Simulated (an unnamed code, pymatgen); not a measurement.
**Simulating diffraction from V3GaMo2**

Wanted: positions, intensities and indices of the lines of V3GaMo2. The structure is made up (other elements in a known structure type) and was relaxed with DFT (PBEsol) in that symmetry; it need not be stable.

Library: pymatgen 2026.9.24; kinematic powder X-ray diffraction, neutral independent atoms without anomalous dispersion, Lorentz-polarisation factor of an unpolarised beam without monochromator.

## Run 1: Cu Kα (mean) X-rays, λ = 1.54184 Å

run.py:

```python
from pymatgen.analysis.diffraction.xrd import XRDCalculator
from pymatgen.core import Lattice, Structure

s = Structure.from_spacegroup(
    "P-4m2", Lattice.tetragonal(3.53544, 6.86259),
    ["Mo", "Ga", "V", "V"],
    [[0, 0.5, 0.34187],
     [0.5, 0.5, 0],
     [0, 0, 0],
     [0, 0.5, 0.71947]], tol=1e-3)
print(s.composition.formula, "|", len(s), "sites | density %.3f g/cm^3" % s.density)
calc = XRDCalculator(wavelength="CuKa", debye_waller_factors={"Mo": 0.47, "Ga": 0.45, "V": 0.68})
pat = calc.get_pattern(s, two_theta_range=(10, 80))
print("two_theta,d_spacing,intensity,reflections")
for tt, d, i, hkls in zip(pat.x, pat.d_hkls, pat.y, pat.hkls):
    if i < 1:
        continue
    print(f"{tt:.3f},{d:.4f},{i:.2f}," + " ".join("(" + " ".join(map(str, h["hkl"])) + ")x%d" % h["multiplicity"] for h in hkls))
```

```console
$ python run.py
```

```text
V3 Ga1 Mo2 | 6 sites | density 8.023 g/cm^3
two_theta,d_spacing,intensity,reflections
25.190,3.5354,1.25,(1 0 0)x4
25.967,3.4313,2.90,(0 0 2)x2
28.398,3.1429,17.69,(1 0 1)x8
35.923,2.4999,28.81,(1 1 0)x4
36.491,2.4623,38.58,(1 0 2)x8
38.319,2.3489,100.00,(1 1 1)x8
39.390,2.2875,50.93,(0 0 3)x2
44.858,2.0205,85.40,(1 1 2)x8
47.332,1.9206,11.26,(1 0 3)x8
51.712,1.7677,54.39,(2 0 0)x4
54.362,1.6876,8.21,(1 1 3)x8
59.929,1.5435,2.80,(1 0 4)x8
60.048,1.5407,4.65,(2 1 1)x16
64.940,1.4360,13.15,(2 1 2)x16
66.047,1.4146,9.88,(1 1 4)x8
66.892,1.3987,36.35,(2 0 3)x8
72.700,1.3007,5.22,(2 1 3)x16
74.102,1.2795,11.87,(1 0 5)x8
76.159,1.2500,15.06,(2 2 0)x4
79.698,1.2031,9.29,(1 1 5)x8
```

It took 1.5 s on 4 threads of Arm Neoverse V1 (shared host), peak memory 0.17 GiB.

20 lines are printed; the strongest is 111 at 38.32° (d = 2.349 Å).

## Run 2: Cu Kα (mean) X-rays, λ = 1.54184 Å

sample.cif:

```cif
data_sample
_cell_length_a 3.53545
_cell_length_b 3.53545
_cell_length_c 6.86259
_cell_angle_alpha 90.0000
_cell_angle_beta 90.0000
_cell_angle_gamma 89.7135
_space_group_name_H-M_alt 'P 1'
_space_group_IT_number 1
loop_
_space_group_symop_operation_xyz
  'x,y,z'
loop_
_atom_site_label
_atom_site_type_symbol
_atom_site_fract_x
_atom_site_fract_y
_atom_site_fract_z
_atom_site_occupancy
  Mo1 Mo 0.000000 0.500000 0.34187 1
  Mo2 Mo 0.500000 0.000000 0.65813 1
  Ga1 Ga 0.500000 0.500000 0.000000 1
  V1 V 0.000000 0.000000 0.000000 1
  V2 V 0.000000 0.500000 0.71947 1
  V3 V 0.500000 0.000000 0.28053 1
```

Changes to run.py:

```diff
@@ -2 +2 @@
-from pymatgen.core import Lattice, Structure
+from pymatgen.core import Structure
@@ -4,7 +4 @@
-s = Structure.from_spacegroup(
-    "P-4m2", Lattice.tetragonal(3.53544, 6.86259),
-    ["Mo", "Ga", "V", "V"],
-    [[0, 0.5, 0.34187],
-     [0.5, 0.5, 0],
-     [0, 0, 0],
-     [0, 0.5, 0.71947]], tol=1e-3)
+s = Structure.from_file("sample.cif")
```

```console
$ python run.py
```

```text
V3 Ga1 Mo2 | 6 sites | density 8.023 g/cm^3
two_theta,d_spacing,intensity,reflections
25.190,3.5354,2.30,(1 0 0)x4
25.967,3.4313,5.33,(0 0 2)x2
28.398,3.1429,32.53,(1 0 1)x8
35.830,2.5062,26.69,(1 1 0)x2
36.016,2.4937,26.28,(1 -1 0)x2
36.491,2.4623,70.93,(1 0 2)x8
38.232,2.3541,92.57,(1 1 1)x4
38.407,2.3437,91.31,(1 -1 1)x4
39.390,2.2875,93.64,(0 0 3)x2
44.781,2.0238,78.95,(1 1 2)x4
44.936,2.0172,78.08,(1 -1 2)x4
47.332,1.9206,20.71,(1 0 3)x8
51.712,1.7677,100.00,(2 0 0)x4
54.296,1.6896,7.58,(1 1 3)x4
54.430,1.6857,7.52,(1 -1 3)x4
58.758,1.5714,1.58,(2 0 2)x8
59.922,1.5437,4.30,(2 1 1)x8
59.929,1.5435,5.15,(1 0 4)x8
60.174,1.5378,4.25,(2 -1 1)x8
64.820,1.4383,12.16,(2 1 2)x8
65.061,1.4336,12.02,(2 -1 2)x8
65.988,1.4157,9.11,(1 1 4)x4
66.107,1.4134,9.05,(1 -1 4)x4
66.892,1.3987,66.83,(2 0 3)x8
72.587,1.3024,4.82,(2 1 3)x8
72.815,1.2989,4.77,(2 -1 3)x8
74.102,1.2795,21.82,(1 0 5)x8
75.935,1.2531,13.97,(2 2 0)x2
76.384,1.2468,13.72,(2 -2 0)x2
79.643,1.2038,8.55,(1 1 5)x4
79.754,1.2024,8.52,(1 -1 5)x4
```

Run time: 1.5 s on 4 threads of Arm Neoverse V1, on a shared host, peak memory 0.17 GiB.

31 lines are printed; the strongest is 200 at 51.71° (d = 1.768 Å), with strain component xy (engineering shear), fractional coordinates held, strain = 0.005.

## Run 3: Cu Kα (mean) X-rays, λ = 1.54184 Å

Changes to sample.cif:

```diff
@@ -2,2 +2,2 @@
-_cell_length_a 3.53545
-_cell_length_b 3.53545
+_cell_length_a 3.53549
+_cell_length_b 3.53549
@@ -7 +7 @@
-_cell_angle_gamma 89.7135
+_cell_angle_gamma 89.4270
```

```console
$ python run.py
```

```text
V3 Ga1 Mo2 | 6 sites | density 8.023 g/cm^3
two_theta,d_spacing,intensity,reflections
25.191,3.5353,2.30,(1 0 0)x4
25.967,3.4313,5.33,(0 0 2)x2
28.399,3.1428,32.53,(1 0 1)x8
35.738,2.5124,26.89,(1 1 0)x2
36.109,2.4874,26.08,(1 -1 0)x2
36.492,2.4622,70.94,(1 0 2)x8
38.144,2.3593,93.21,(1 1 1)x4
38.496,2.3386,90.69,(1 -1 1)x4
39.390,2.2875,93.65,(0 0 3)x2
44.705,2.0271,79.39,(1 1 2)x4
45.014,2.0139,77.65,(1 -1 2)x4
47.332,1.9205,20.71,(1 0 3)x8
51.714,1.7677,100.00,(2 0 0)x4
54.229,1.6915,7.61,(1 1 3)x4
54.497,1.6838,7.49,(1 -1 3)x4
58.759,1.5714,1.58,(2 0 2)x8
59.798,1.5466,4.33,(2 1 1)x8
59.929,1.5435,5.15,(1 0 4)x8
60.301,1.5349,4.23,(2 -1 1)x8
64.701,1.4407,12.23,(2 1 2)x8
65.183,1.4312,11.95,(2 -1 2)x8
65.929,1.4168,9.13,(1 1 4)x4
66.167,1.4123,9.03,(1 -1 4)x4
66.894,1.3987,66.83,(2 0 3)x8
72.474,1.3042,4.85,(2 1 3)x8
72.931,1.2971,4.75,(2 -1 3)x8
74.102,1.2795,21.82,(1 0 5)x8
75.713,1.2562,14.10,(2 2 0)x2
76.610,1.2437,13.60,(2 -2 0)x2
79.588,1.2045,8.57,(1 1 5)x4
79.810,1.2017,8.50,(1 -1 5)x4
```

Run time: 1.6 s on 4 threads of Arm Neoverse V1 (shared host), peak memory 0.17 GiB.

31 lines are printed; the strongest is 200 at 51.71° (d = 1.768 Å), with strain component xy (engineering shear), fractional coordinates held, strain = 0.01.

## Run 4: Cu Kα (mean) X-rays, λ = 1.54184 Å

Changes to sample.cif:

```diff
@@ -2,2 +2,2 @@
-_cell_length_a 3.53549
-_cell_length_b 3.53549
+_cell_length_a 3.53562
+_cell_length_b 3.53562
@@ -7 +7 @@
-_cell_angle_gamma 89.4270
+_cell_angle_gamma 88.8541
```

```console
$ python run.py
```

```text
V3 Ga1 Mo2 | 6 sites | density 8.024 g/cm^3
two_theta,d_spacing,intensity,reflections
25.193,3.5349,2.30,(1 0 0)x4
25.967,3.4313,5.33,(0 0 2)x2
28.401,3.1425,32.54,(1 0 1)x8
35.555,2.5249,27.31,(1 1 0)x2
36.298,2.4749,25.69,(1 -1 0)x2
36.494,2.4621,70.95,(1 0 2)x8
37.971,2.3696,94.51,(1 1 1)x4
38.675,2.3282,89.47,(1 -1 1)x4
39.390,2.2875,93.69,(0 0 3)x2
44.553,2.0337,80.29,(1 1 2)x4
45.171,2.0073,76.81,(1 -1 2)x4
47.334,1.9205,20.72,(1 0 3)x8
51.720,1.7675,100.00,(2 0 0)x4
54.098,1.6953,7.67,(1 1 3)x4
54.634,1.6799,7.43,(1 -1 3)x4
58.765,1.5713,1.58,(2 0 2)x8
59.552,1.5524,4.38,(2 1 1)x8
59.930,1.5435,5.15,(1 0 4)x8
60.559,1.5289,4.18,(2 -1 1)x8
64.467,1.4454,12.37,(2 1 2)x8
65.429,1.4264,11.82,(2 -1 2)x8
65.812,1.4191,9.19,(1 1 4)x4
66.289,1.4100,8.98,(1 -1 4)x4
66.899,1.3986,66.84,(2 0 3)x8
72.252,1.3076,4.90,(2 1 3)x8
73.165,1.2935,4.70,(2 -1 3)x8
74.104,1.2795,21.83,(1 0 5)x8
75.272,1.2625,14.36,(2 2 0)x2
77.068,1.2375,13.36,(2 -2 0)x2
79.480,1.2059,8.61,(1 1 5)x4
79.923,1.2003,8.47,(1 -1 5)x4
```

Time and hardware: 1.6 s on 4 threads of Arm Neoverse V1, with other jobs on the host, peak memory 0.17 GiB.

31 lines are printed; the strongest is 200 at 51.72° (d = 1.768 Å), with strain component xy (engineering shear), fractional coordinates held, strain = 0.02.

## Run 5: Cu Kα (mean) X-rays, λ = 1.54184 Å

Changes to run.py:

```diff
@@ -2 +2 @@
-from pymatgen.core import Structure
+from pymatgen.core import Lattice, Structure
@@ -4 +4,7 @@
-s = Structure.from_file("sample.cif")
+s = Structure.from_spacegroup(
+    "P-4m2", Lattice.tetragonal(3.46473, 6.72534),
+    ["Mo", "Ga", "V", "V"],
+    [[0, 0.5, 0.34187],
+     [0.5, 0.5, 0],
+     [0, 0, 0],
+     [0, 0.5, 0.71947]], tol=1e-3)
```

```console
$ python run.py
```

```text
V3 Ga1 Mo2 | 6 sites | density 8.524 g/cm^3
two_theta,d_spacing,intensity,reflections
25.712,3.4647,1.28,(1 0 0)x4
26.507,3.3627,2.92,(0 0 2)x2
28.990,3.0800,17.91,(1 0 1)x8
36.682,2.4499,28.83,(1 1 0)x4
37.263,2.4130,38.70,(1 0 2)x8
39.133,2.3020,100.00,(1 1 1)x8
40.228,2.2418,50.88,(0 0 3)x2
45.825,1.9801,84.91,(1 1 2)x8
48.359,1.8822,11.17,(1 0 3)x8
52.848,1.7324,53.88,(2 0 0)x4
55.567,1.6539,8.14,(1 1 3)x8
61.281,1.5126,2.79,(1 0 4)x8
61.404,1.5099,4.66,(2 1 1)x16
66.435,1.4073,13.05,(2 1 2)x16
67.574,1.3863,9.78,(1 1 4)x8
68.444,1.3708,35.90,(2 0 3)x8
74.431,1.2746,5.14,(2 1 3)x16
75.878,1.2539,11.77,(1 0 5)x8
78.003,1.2250,14.91,(2 2 0)x4
```

It took 1.4 s on 4 threads of Arm Neoverse V1, with other jobs on the host, peak memory 0.17 GiB.

19 lines are printed; the strongest is 111 at 39.13° (d = 2.302 Å), with all axes scaled by 0.98.

**Reading.** The cell of run 1 is tetragonal, P-4m2. In the true structure no condition holds for general hkl: the lattice is primitive. The space group sets no further condition on zones or rows. Absences alone leave P4, P-4, P4/m, P422, P4mm, P-42m, P-4m2 and P4/mmm; intensities must choose among them.

[Logs are printed without paths, hosts, clocks, repeated set-up lines and the standing remarks that a program may print on its own settings, such as how far it seeks lower states.]

[A formula made up here can match a known compound.]
